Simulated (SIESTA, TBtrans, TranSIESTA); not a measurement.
**Green-function transport: Mo chain with two Cu atoms in line**

Wanted: T(E) and the current-voltage curve of Mo chain with two Cu atoms in line. The current runs along the third cell vector; the first and last atoms are layers of the leads.

Method: LDA, numerical atomic orbitals (SZP), PseudoDojo norm-conserving files converted to PSML; Green functions with half-infinite leads, in the first sound run; inputs show where later runs differ, in SIESTA 5.4.2, TranSIESTA 5.4.2 and TBtrans 5.4.2.

Report form: the programs' logs are mostly left out.

**1. Starting point**

The cell holds 14 atoms: 12 Mo and 2 Cu. Its edges and angles: a = 9.000 Å, b = 9.000 Å, c = 31.553 Å, α = 90.0°, β = 90.0°, γ = 90.0°. Regions: left electrode layer, 4 atoms (4 Mo); scattering region, 6 atoms (4 Mo and 2 Cu); right electrode layer, 4 atoms (4 Mo). Vacuum lies along a and b. The structure's axis is c.

Coordinates:

```xyz
14
Lattice="9.0000 0.0000 0.0000 0.0000 9.0000 0.0000 0.0000 0.0000 31.5532" Properties=species:S:1:pos:R:3
Mo    4.5000    4.5000    1.1250
Mo    4.5000    4.5000    3.3750
Mo    4.5000    4.5000    5.6250
Mo    4.5000    4.5000    7.8750
Mo    4.5000    4.5000   10.1250
Mo    4.5000    4.5000   12.3750
Cu    4.5000    4.5000   14.6266
Cu    4.5000    4.5000   16.9266
Mo    4.5000    4.5000   19.1782
Mo    4.5000    4.5000   21.4282
Mo    4.5000    4.5000   23.6782
Mo    4.5000    4.5000   25.9282
Mo    4.5000    4.5000   28.1782
Mo    4.5000    4.5000   30.4282
```

**2. One principal layer of the lead**

First the electrode alone: a periodic run of one principal layer, saved for the self-energies. Its Fermi level is the reference for all that follows.

Contents of ELEC.fdf:

```
SystemLabel ELEC
NumberOfAtoms 4
NumberOfSpecies 2
%block ChemicalSpeciesLabel
  1 42 Mo
  2 29 Cu
%endblock ChemicalSpeciesLabel
LatticeConstant 1.0 Ang
%block LatticeVectors
  9.000000 0.000000 0.000000
  0.000000 9.000000 0.000000
  0.000000 0.000000 9.000000
%endblock LatticeVectors
AtomicCoordinatesFormat Ang
%block AtomicCoordinatesAndAtomicSpecies
  4.500000 4.500000 1.125000 1
  4.500000 4.500000 3.375000 1
  4.500000 4.500000 5.625000 1
  4.500000 4.500000 7.875000 1
%endblock AtomicCoordinatesAndAtomicSpecies
XC.Functional LDA
XC.Authors PW92
PAO.BasisSize SZP
PAO.EnergyShift 0.01 Ry
PAO.SplitNorm 0.15
Mesh.Cutoff 300 Ry
ElectronicTemperature 300 K
Spin non-polarized
MaxSCFIterations 200
SCF.MustConverge true
SCF.DM.Tolerance 0.0001
SCF.H.Tolerance 0.001 eV
SCF.Mixer.Method Pulay
SCF.Mixer.Weight 0.1
SCF.Mixer.History 10
WriteMullikenPop 1
%block kgrid.MonkhorstPack
  1 0 0 0.0
  0 1 0 0.0
  0 0 34 0.0
%endblock kgrid.MonkhorstPack
Diag.ParallelOverK true
TS.HS.Save true
TS.DE.Save true
```

Started as:

```
$ OMP_NUM_THREADS=1 mpirun -n 2 siesta ELEC.fdf > main.lead.out
```

Wall time 4.3 s (2 MPI ranks of Arm Neoverse V1, shared host); peak memory 0.45 GiB.

Numbers from this step:

- free energy: -7631.8848 eV
- Fermi energy: -4.093 eV
- orbitals: 52
- largest coupling past the next principal layer: 0 eV

SIESTA lists orbital radii in bohr. The longest on the lead's atoms, 7.67 bohr, is 4.06 Å, so two such orbitals overlap up to 8.12 Å; the nearest atoms of layers two apart are 11.25 Å apart. The projectors of the pseudopotentials let the Hamiltonian reach a little farther than the overlap.

A principal layer may touch only the next one. The stored Hamiltonian has no element past the next layer.

**3. The junction at zero bias**

This step: LDA, numerical atomic orbitals (SZP), PseudoDojo norm-conserving files converted to PSML; open system by non-equilibrium Green functions (TranSIESTA 5.4.2).

Now the junction itself. A periodic cycle gives a start, then the density is found from Green functions with open boundaries, summed on a complex contour that starts below the deepest valence shell.

Contents of DEV.fdf:

```
SystemLabel DEV
NumberOfAtoms 14
NumberOfSpecies 2
%block ChemicalSpeciesLabel
  1 42 Mo
  2 29 Cu
%endblock ChemicalSpeciesLabel
LatticeConstant 1.0 Ang
%block LatticeVectors
  9.000000 0.000000 0.000000
  0.000000 9.000000 0.000000
  0.000000 0.000000 31.553200
%endblock LatticeVectors
AtomicCoordinatesFormat Ang
%block AtomicCoordinatesAndAtomicSpecies
  4.500000 4.500000 1.125000 1
  4.500000 4.500000 3.375000 1
  4.500000 4.500000 5.625000 1
  4.500000 4.500000 7.875000 1
  4.500000 4.500000 10.125000 1
  4.500000 4.500000 12.375000 1
  4.500000 4.500000 14.626600 2
  4.500000 4.500000 16.926600 2
  4.500000 4.500000 19.178200 1
  4.500000 4.500000 21.428200 1
  4.500000 4.500000 23.678200 1
  4.500000 4.500000 25.928200 1
  4.500000 4.500000 28.178200 1
  4.500000 4.500000 30.428200 1
%endblock AtomicCoordinatesAndAtomicSpecies
XC.Functional LDA
XC.Authors PW92
PAO.BasisSize SZP
PAO.EnergyShift 0.01 Ry
PAO.SplitNorm 0.15
Mesh.Cutoff 300 Ry
ElectronicTemperature 300 K
Spin non-polarized
MaxSCFIterations 200
SCF.MustConverge true
SCF.DM.Tolerance 0.002
SCF.H.Tolerance 0.03 eV
TS.SCF.DM.Tolerance 0.0001
TS.SCF.H.Tolerance 2.205e-04 Ry
SCF.Mixer.Method Pulay
SCF.Mixer.Weight 0.1
SCF.Mixer.History 10
WriteMullikenPop 1
%block kgrid.MonkhorstPack
  1 0 0 0.0
  0 1 0 0.0
  0 0 5 0.0
%endblock kgrid.MonkhorstPack
%block TS.Elecs
  Left
  Right
%endblock TS.Elecs
%block TS.Elec.Left
  HS ELEC.TSHS
  DM-init bulk
  chemical-potential Left
  semi-inf-direction -A3
  electrode-position 1
  bulk true
  Eta 0.0001 eV
  Out-of-core true
  tbt.Out-of-core false
%endblock TS.Elec.Left
%block TS.Elec.Right
  HS ELEC.TSHS
  DM-init bulk
  chemical-potential Right
  semi-inf-direction +A3
  electrode-position end -1
  bulk true
  Eta 0.0001 eV
  Out-of-core true
  tbt.Out-of-core false
%endblock TS.Elec.Right
%block TS.ChemPots
  Left
  Right
%endblock TS.ChemPots
%block TS.ChemPot.Left
  mu V/2
  contour.eq
    begin
      C-Left
      T-Left
    end
%endblock TS.ChemPot.Left
%block TS.Contour.C-Left
  part circle
  from -130.0 eV + V/2 to -10 kT + V/2
  points 40
  method g-legendre
%endblock TS.Contour.C-Left
%block TS.Contour.T-Left
  part tail
  from prev to inf
  points 10
  method g-fermi
%endblock TS.Contour.T-Left
%block TS.ChemPot.Right
  mu -V/2
  contour.eq
    begin
      C-Right
      T-Right
    end
%endblock TS.ChemPot.Right
%block TS.Contour.C-Right
  part circle
  from -130.0 eV - V/2 to -10 kT - V/2
  points 40
  method g-legendre
%endblock TS.Contour.C-Right
%block TS.Contour.T-Right
  part tail
  from prev to inf
  points 10
  method g-fermi
%endblock TS.Contour.T-Right
TS.Elecs.Neglect.Principal true
TS.Contours.Eq.Pole 2.5 eV
%block TS.Contours.nEq
  neq
%endblock TS.Contours.nEq
%block TS.Contour.nEq.neq
  part line
  from -|V|/2 - 5 kT to |V|/2 + 5 kT
  delta 0.02 eV
  method mid-rule
%endblock TS.Contour.nEq.neq
SaveElectrostaticPotential true
DM.UseSaveDM true
SolutionMethod transiesta
TS.Voltage 0 eV
TS.SCF.dQ.Converge false
TS.Contours.nEq.Eta 0.005 eV
```

Started as:

```
$ OMP_NUM_THREADS=1 mpirun -n 2 siesta DEV.fdf > main.scf0.out
```

It took 45 s on 2 MPI ranks; peak memory 0.87 GiB.

Numbers from this step:

- orbitals: 182
- excess charge of the open region: -0.0109 e

The open region is not held to a fixed charge; it ends 0.011 electron under neutrality, which is small. The largest force on an atom between the electrode layers and over 3 Å from them is 4.0 eV/Å, so this geometry lies far from its minimum at this level.

**4. T(E) at 0 V**

This step: LDA, numerical atomic orbitals (SZP), PseudoDojo norm-conserving files converted to PSML; open system by non-equilibrium Green functions (TBtrans 5.4.2).

T(E) comes from the Green function of the saved Hamiltonian with both leads attached, energy by energy.

Contents of TBT.fdf:

```
TS.Voltage 0 eV
%block TBT.k
  1 0 0 0.0
  0 1 0 0.0
  0 0 1 0.0
%endblock TBT.k
%block TBT.Contour.line
  from -2.0125 eV to 2.0125 eV
  delta 0.025 eV
  method mid-rule
%endblock TBT.Contour.line
TBT.T.Bulk true
TBT.DOS.Gf true
TBT.T.Eig 3
TBT.Elecs.Eta 0.0001 eV
TBT.DOS.A true
TBT.Current.Orb true
%include DEV.fdf
```

Started as:

```
$ OMP_NUM_THREADS=1 mpirun -n 2 tbtrans TBT.fdf > main.tbt0.out
```

Elapsed: 2.1 s, on 2 MPI ranks; peak memory 0.19 GiB.

Numbers from this step:

- transmission at the Fermi level: 1.073
- open channels of the lead: 5.997
- conductance: 1.073 G₀
- thermopower: -0.9017 μV/K

One spin. Transmission against energy, zero at the Fermi level:

```tsv
energy (eV)	transmission
-2.000	1.40
-1.900	0.415
-1.800	0.351
-1.700	0.338
-1.600	0.628
-1.500	1.26
-1.400	1.22
-1.300	1.17
-1.200	1.12
-1.100	1.09
-1.000	1.06
-0.900	1.04
-0.800	1.03
-0.700	1.02
-0.600	1.02
-0.500	1.02
-0.400	1.03
-0.300	1.04
-0.200	1.05
-0.100	1.06
0.000	1.07
0.100	1.09
0.200	1.10
0.300	1.11
0.400	1.13
0.500	1.14
0.600	1.15
0.700	1.17
0.800	1.18
0.900	1.19
1.000	1.21
1.100	1.23
1.200	1.25
1.300	1.28
1.400	1.31
1.500	1.35
1.600	1.41
1.700	1.49
1.800	1.60
1.900	1.77
2.000	2.02
```

Mulliken DOS an atom, one spin over height of the atomic layer and energy from the Fermi level.

Values in states/eV, 22 rows by 6 columns, each cell a mean:
```
0.65 0.70 0.41 0.41 0.70 0.65
0.58 0.59 0.32 0.32 0.59 0.58
0.53 0.55 0.27 0.27 0.55 0.53
1.09 0.68 0.24 0.24 0.68 1.09
2.30 1.08 0.23 0.23 1.08 2.30
1.93 1.21 0.22 0.22 1.21 1.93
1.42 1.32 0.21 0.21 1.32 1.42
0.92 1.45 0.21 0.21 1.45 0.92
0.52 1.61 0.22 0.22 1.61 0.52
0.26 1.80 0.22 0.22 1.80 0.26
0.25 2.02 0.23 0.23 2.02 0.25
0.63 2.18 0.25 0.25 2.18 0.63
1.39 2.15 0.26 0.26 2.15 1.39
2.02 1.81 0.27 0.27 1.81 2.02
1.86 1.28 0.28 0.28 1.28 1.86
0.60 0.73 0.28 0.28 0.73 0.60
0.55 0.66 0.31 0.31 0.66 0.55
0.62 0.64 0.35 0.35 0.64 0.62
0.69 0.65 0.41 0.41 0.65 0.69
0.71 0.72 0.58 0.58 0.72 0.71
0.59 0.44 0.80 0.80 0.44 0.59
0.67 0.82 1.93 1.93 0.82 0.67
```
Columns: height of the atomic layer (Å) from 10.1 to 21.4; rows upwards: energy from the Fermi level (eV) from -2 to 2.

One spin. Table of open channels of the lead by energy, zero at the Fermi level:

energy (eV), open channels of the lead and a bar from the least value:
```
   -2.000       3.00 
   -1.800       3.00 
   -1.600       3.00 
   -1.400       4.00 ##########
   -1.200       4.00 ##########
   -1.000       4.00 ##########
   -0.800       4.00 ##########
   -0.600       6.00 ##############################
   -0.400       6.00 ##############################
   -0.200       6.00 ##############################
    0.000       6.00 ##############################
    0.200       6.00 ##############################
    0.400       6.00 ##############################
    0.600       6.00 ##############################
    0.800       6.00 ##############################
    1.000       6.00 ##############################
    1.200       6.00 ##############################
    1.400       4.00 ##########
    1.600       4.00 ##########
    1.800       4.00 ##########
    2.000       4.00 ##########
```

The density of states, device has structure finer than the step of the table below, so its rows give means over 0.1 eV, whole bins alone (the curve runs from -2 to 2 eV). Peaks (eV: height): -1.88: 6.36, -1.55: 4.35, -0.45: 8.32, 1.20: 7.31.

One spin; device region. Density of states, device against energy, zero at the Fermi level; means over each step:

```tsv
energy (eV)	density of states, device (states/eV)
-1.9	5.22
-1.8	3.57
-1.7	3.65
-1.6	3.99
-1.5	3.91
-1.4	3.54
-1.3	3.36
-1.2	3.24
-1.1	3.14
-1.0	3.05
-0.9	2.96
-0.8	3.09
-0.7	5.87
-0.6	7.46
-0.5	8.19
-0.4	8.24
-0.3	7.77
-0.2	6.99
-0.1	6.16
0.0	5.45
0.1	4.94
0.2	4.65
0.3	4.54
0.4	4.59
0.5	4.76
0.6	5.03
0.7	5.37
0.8	5.76
0.9	6.20
1.0	6.66
1.1	7.08
1.2	7.28
1.3	6.46
1.4	2.85
1.5	2.64
1.6	2.74
1.7	2.87
1.8	3.07
1.9	3.38
```

Eigenchannel transmission against energy, zero at the Fermi level:

```tsv
energy (eV)	channel 1	channel 2	channel 3
-2.000	0.903	0.248	0.248
-1.800	0.174	0.174	0.00175
-1.600	0.363	0.133	0.133
-1.400	0.976	0.108	0.108
-1.200	0.913	0.0917	0.0917
-1.000	0.877	0.0813	0.0813
-0.800	0.864	0.0744	0.0744
-0.600	0.868	0.0700	0.0700
-0.400	0.885	0.0674	0.0674
-0.200	0.909	0.0664	0.0664
0.000	0.934	0.0670	0.0670
0.200	0.958	0.0691	0.0691
0.400	0.977	0.0731	0.0731
0.600	0.991	0.0795	0.0795
0.800	0.998	0.0892	0.0892
1.000	1.000	0.104	0.104
1.200	0.996	0.126	0.126
1.400	0.986	0.161	0.161
1.600	0.972	0.219	0.219
1.800	0.953	0.325	0.325
2.000	0.929	0.545	0.545
```

The conductance is 1.07 G0. The largest eigenchannels at the Fermi level pass 0.93, 0.067 and 0.067. By hand: With G0 = 2e²/h = 77.48 µS, G = 1.07 × 77.48 µS = 83.1 µS, a resistance of 12.0 kΩ. Mott's formula S = −(π²k²T/3e) d ln T/dE has the factor 7.33 µV/K × eV at 300 K; T(−0.05 eV) = 1.067 and T(+0.05 eV) = 1.080 give a slope of 0.123 per eV and S ≈ -0.905 µV/K, against -0.902 from the full integral.

**5. Self-consistent junction under bias, bias 0.3 V**

This step: LDA, numerical atomic orbitals (SZP), PseudoDojo norm-conserving files converted to PSML; open system by non-equilibrium Green functions (TranSIESTA 5.4.2).

The lower lead's level is set to +0.15 eV and the upper one's to -0.15 eV. The run starts from the density of the voltage before, since a large jump in bias often fails to converge.

Edit DEV.fdf of step 3 so:

```diff
@@ -38,3 +38,3 @@
 Spin non-polarized
-MaxSCFIterations 200
+MaxSCFIterations 120
 SCF.MustConverge true
@@ -43,6 +43,6 @@
 TS.SCF.DM.Tolerance 0.0001
-TS.SCF.H.Tolerance 2.205e-04 Ry
+TS.SCF.H.Tolerance 3.675e-04 Ry
 SCF.Mixer.Method Pulay
 SCF.Mixer.Weight 0.1
-SCF.Mixer.History 10
+SCF.Mixer.History 4
 WriteMullikenPop 1
@@ -137,3 +137,3 @@
 SolutionMethod transiesta
-TS.Voltage 0 eV
+TS.Voltage 0.3 eV
 TS.SCF.dQ.Converge false
```

Started as:

```
$ OMP_NUM_THREADS=1 mpirun -n 2 siesta DEV.fdf > main.scf0.3.out
```

Wall time 32 s (2 MPI ranks); peak memory 0.79 GiB.

Numbers from this step:

```
excess charge of the open region : -0.0113 e
```

The potential energy less that at 0 V, bias 0.3 V oscillates, so the rows of the table below give means over windows of 2.72 Å about each position, cut where the curve ends. Its maxima inside the range that stand out by 2 % of the span (Å: eV): 8.1: 0.148, 10.0: 0.148, 12.2: 0.156, 14.7: 0.0645, 17.7: -0.0419, 20.4: -0.102, 22.4: -0.136, 26.6: -0.141. Its minima: 5.1: 0.139, 9.1: 0.132, 11.1: 0.0997, 13.8: 0.0396, 16.9: -0.0663, 19.4: -0.156, 21.6: -0.149, 23.5: -0.150.

Electrostatic, mean over the points within 1.5 Å of the atoms' projections. Table of potential energy less that at 0 V, bias 0.3 V by z; means over each step:

```tsv
z (Å)	potential energy less that at 0 V, bias 0.3 V (eV)
1.36	0.146
4.08	0.140
6.80	0.144
9.52	0.136
12.24	0.116
14.96	0.0325
17.68	-0.0722
20.40	-0.132
23.12	-0.144
25.84	-0.143
28.56	-0.143
31.28	-0.149
```

The open region is not held to a fixed charge; it ends 0.011 electron under neutrality, which is small.

**6. Transmission and current under bias, bias 0.3 V**

This step: LDA, numerical atomic orbitals (SZP), PseudoDojo norm-conserving files converted to PSML; open system by non-equilibrium Green functions (TBtrans 5.4.2).

The transmission is formed anew from the Hamiltonian under bias, and the current is its integral weighted by the difference of the leads' Fermi functions.

Edit TBT.fdf of step 4 so:

```diff
@@ -1,2 +1,2 @@
-TS.Voltage 0 eV
+TS.Voltage 0.3 eV
 %block TBT.k
```

Started as:

```
$ OMP_NUM_THREADS=1 mpirun -n 2 tbtrans TBT.fdf > main.tbt0.3.out
```

Wall time 2.2 s (2 MPI ranks); peak memory 0.19 GiB.

This step gave:

```
transmission at the Fermi level : 1.072
current                         : 2.49e-5 A, both spins
```

One spin; bias 0.3 V. Table of transmission by energy, zero at the mean Fermi level:

```tsv
energy (eV)	transmission
-2.000	0.745
-1.900	0.451
-1.800	0.368
-1.700	0.333
-1.600	0.837
-1.500	1.14
-1.450	1.18
-1.400	1.14
-1.300	1.15
-1.200	1.11
-1.100	1.08
-1.000	1.06
-0.900	1.04
-0.800	1.03
-0.700	1.02
-0.600	1.02
-0.500	1.02
-0.400	1.03
-0.300	1.04
-0.200	1.05
-0.100	1.06
0.000	1.07
0.100	1.09
0.200	1.10
0.300	1.11
0.400	1.13
0.500	1.14
0.600	1.15
0.700	1.16
0.800	1.18
0.900	1.19
1.000	1.21
1.100	1.23
1.200	1.25
1.300	1.27
1.400	1.31
1.500	1.35
1.600	1.41
1.700	1.49
1.800	1.59
1.900	1.74
2.000	1.91
```

The current is 24.9 μA for both spins, so I/V is 1.07 G0. TBtrans prints one spin, half of that. By hand: Landauer's sum over the window from -0.15 to 0.15 eV: T at five even points is 1.05, 1.06, 1.07, 1.08, 1.09, Simpson's rule gives a mean of 1.07, and I ≈ 77.48 µS × 1.07 × 0.3 V = 24.9 μA, with sharp Fermi edges.

**7. Self-consistent junction under bias, bias 0.6 V**

This step: LDA, numerical atomic orbitals (SZP), PseudoDojo norm-conserving files converted to PSML; open system by non-equilibrium Green functions (TranSIESTA 5.4.2).

The bias moves on to 0.6 V from the last converged density.

Edit DEV.fdf of step 5 so:

```diff
@@ -137,3 +137,3 @@
 SolutionMethod transiesta
-TS.Voltage 0.3 eV
+TS.Voltage 0.6 eV
 TS.SCF.dQ.Converge false
```

Started as:

```
$ OMP_NUM_THREADS=1 mpirun -n 2 siesta DEV.fdf > main.scf0.6.out
```

It took 30 s on 2 MPI ranks; peak memory 0.83 GiB.

The potential energy less that at 0 V, bias 0.6 V oscillates, so the rows of the table below give means over windows of 2.72 Å about each position, cut where the curve ends. Its maxima inside the range that stand out by 2 % of the span (Å: eV): 8.1: 0.292, 10.0: 0.294, 12.2: 0.309, 14.7: 0.127, 17.7: -0.0880, 20.4: -0.207, 22.4: -0.275, 26.6: -0.281. Its minima: 5.3: 0.276, 9.1: 0.260, 11.1: 0.196, 13.8: 0.0763, 16.9: -0.135, 19.4: -0.314, 21.6: -0.297, 23.5: -0.302.

Electrostatic, mean over the points within 1.5 Å of the atoms' projections. The potential energy less that at 0 V, bias 0.6 V by z; means over each step:

```tsv
z (Å)	potential energy less that at 0 V, bias 0.6 V (eV)
1.36	0.292
4.08	0.279
6.80	0.284
9.52	0.269
12.24	0.229
14.96	0.0652
17.68	-0.147
20.40	-0.265
23.12	-0.291
25.84	-0.286
28.56	-0.287
31.28	-0.297
```

The open region is not held to a fixed charge; it ends 0.013 electron under neutrality, which is small.

**8. Transmission and current under bias, bias 0.6 V**

This step: LDA, numerical atomic orbitals (SZP), PseudoDojo norm-conserving files converted to PSML; open system by non-equilibrium Green functions (TBtrans 5.4.2).

Edit TBT.fdf of step 6 so:

```diff
@@ -1,2 +1,2 @@
-TS.Voltage 0.3 eV
+TS.Voltage 0.6 eV
 %block TBT.k
```

Started as:

```
$ OMP_NUM_THREADS=1 mpirun -n 2 tbtrans TBT.fdf > main.tbt0.6.out
```

Wall time 2.1 s (2 MPI ranks); peak memory 0.2 GiB.

One spin; bias 0.6 V. The transmission by energy, zero at the mean Fermi level:

energy (eV), transmission and a bar from the least value:
```
   -2.000       0.59 ##
   -1.950       0.66 ####
   -1.800       0.52 
   -1.600       0.69 #####
   -1.400       1.17 ###################
   -1.375       1.17 ###################
   -1.200       1.07 ################
   -1.000       1.04 ################
   -0.800       1.02 ###############
   -0.600       1.02 ###############
   -0.400       1.03 ###############
   -0.200       1.05 ################
    0.000       1.07 ################
    0.200       1.10 #################
    0.400       1.12 ##################
    0.600       1.15 ###################
    0.800       1.18 ####################
    1.000       1.21 ####################
    1.200       1.25 ######################
    1.400       1.30 #######################
    1.600       1.40 ##########################
    1.800       1.52 ##############################
    1.825       1.53 ##############################
    2.000       0.93 ############
```

The current is 49.8 μA for both spins, so I/V is 1.07 G0. TBtrans prints one spin, half of that. By hand: Landauer's sum over the window from -0.3 to 0.3 eV: T at five even points is 1.04, 1.05, 1.07, 1.09, 1.11, Simpson's rule gives a mean of 1.07, and I ≈ 77.48 µS × 1.07 × 0.6 V = 49.8 μA, with sharp Fermi edges.

**9. Self-consistent junction under bias, bias 0.9 V**

This step: LDA, numerical atomic orbitals (SZP), PseudoDojo norm-conserving files converted to PSML; open system by non-equilibrium Green functions (TranSIESTA 5.4.2).

The bias moves on to 0.9 V from the last converged density.

Edit DEV.fdf of step 7 so:

```diff
@@ -137,3 +137,3 @@
 SolutionMethod transiesta
-TS.Voltage 0.6 eV
+TS.Voltage 0.9 eV
 TS.SCF.dQ.Converge false
```

Started as:

```
$ OMP_NUM_THREADS=1 mpirun -n 2 siesta DEV.fdf > main.scf0.9.out
```

It took 35 s on 2 MPI ranks; peak memory 0.83 GiB.

The potential energy less that at 0 V, bias 0.9 V oscillates, so the rows of the table below give means over windows of 2.72 Å about each position, cut where the curve ends. Its maxima inside the range that stand out by 2 % of the span (Å: eV): 8.1: 0.429, 10.0: 0.436, 12.2: 0.466, 14.7: 0.192, 17.7: -0.138, 20.4: -0.313, 22.4: -0.417, 26.7: -0.422. Its minima: 5.4: 0.410, 9.1: 0.383, 11.1: 0.289, 13.8: 0.117, 16.9: -0.204, 19.4: -0.470, 21.6: -0.446, 23.5: -0.455.

Electrostatic, mean over the points within 1.5 Å of the atoms' projections. Potential energy less that at 0 V, bias 0.9 V against z; means over each step:

z (Å), potential energy less that at 0 V, bias 0.9 V (eV) and a bar from the least value:
```
     1.36      0.438 ##############################
     4.08      0.416 #############################
     6.80      0.420 #############################
     9.52      0.398 #############################
    12.24      0.346 ###########################
    14.96      0.102 ###################
    17.68     -0.223 ########
    20.40     -0.398 ##
    23.12     -0.439 
    25.84     -0.430 #
    28.56     -0.430 #
    31.28     -0.445
```

The open region is not held to a fixed charge; it ends 0.016 electron under neutrality, which is small.

(Part 1 of 2 ends here.)

[Logs are printed without paths, hosts, clocks, repeated set-up lines and the standing remarks that a program may print on its own settings, such as how far it seeks lower states.]

[Hosts, paths, dates, database ids (printed as entryN), source tags and the programs' standing remarks are cut or masked in the printed files.]
